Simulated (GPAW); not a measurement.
**W2NS2 MXene monolayer: simulated STM images**

The cell holds 5 atoms: 2 S, 2 W and 1 N. Cell: a = 3.003 Å, b = 3.003 Å, c = 22.162 Å, α = 90.0°, β = 90.0°, γ = 120.0°. Vacuum lies along c.

```xyz
5
Lattice="3.0032 0.0000 0.0000 -1.5016 2.6009 0.0000 0.0000 0.0000 22.1621" Properties=species:S:1:pos:R:3
S     0.0000    1.7339    8.0000
W     1.5016    0.8670    9.6608
N     0.0000    0.0000   11.0810
W     0.0000    1.7339   12.5012
S     1.5016    0.8670   14.1621
```

| Quantity | Value |
| --- | --- |
| method | GPAW, PAW setups; slab in vacuum (and 1 further level or step) |
| program | GPAW 26.7.0 |
| settings of one run | mode pw, cutoff 500 eV, PBE, k mesh (12, 12), fermi-dirac smearing, smearing width 0.05 eV, nbands 160, dipole on, probe 5.8 Å, height 3 Å, vac 8 Å, STM (-1.5, 2) V |
| cost | 3 runs, 26 min in all on 1 thread of Arm Neoverse V1, shared host (the runs of this entry) |
| notes | The cell holds an odd number of electrons, so without spin polarisation it must come out metallic and without a moment, whatever its true state. The layer’s cell and atoms come from the relaxation; spin-orbit coupling and temperature are left out. |
| work function, upper and lower face | 4.998 and 4.982 eV |
| dipole along the normal | -6.5e-4 e Å |
| corrugation at -1.5 V | 0.163 Å |
| corrugation at 2 V | 0.0173 Å |

The corrugation at constant current is largest at -1.5 V, where the tip height varies by 0.16 Å over the cell. Negative sample bias images filled states, positive bias empty ones. The images are of Tersoff-Hamann type: an s-wave tip, no tip-sample forces, heights closer than in a microscope.

[Logs are printed without paths, hosts, clocks, repeated set-up lines and the standing remarks that a program may print on its own settings, such as how far it seeks lower states.]

[Hosts, paths, dates, database ids (printed as entryN), source tags and the programs' standing remarks are cut or masked in the printed files.]
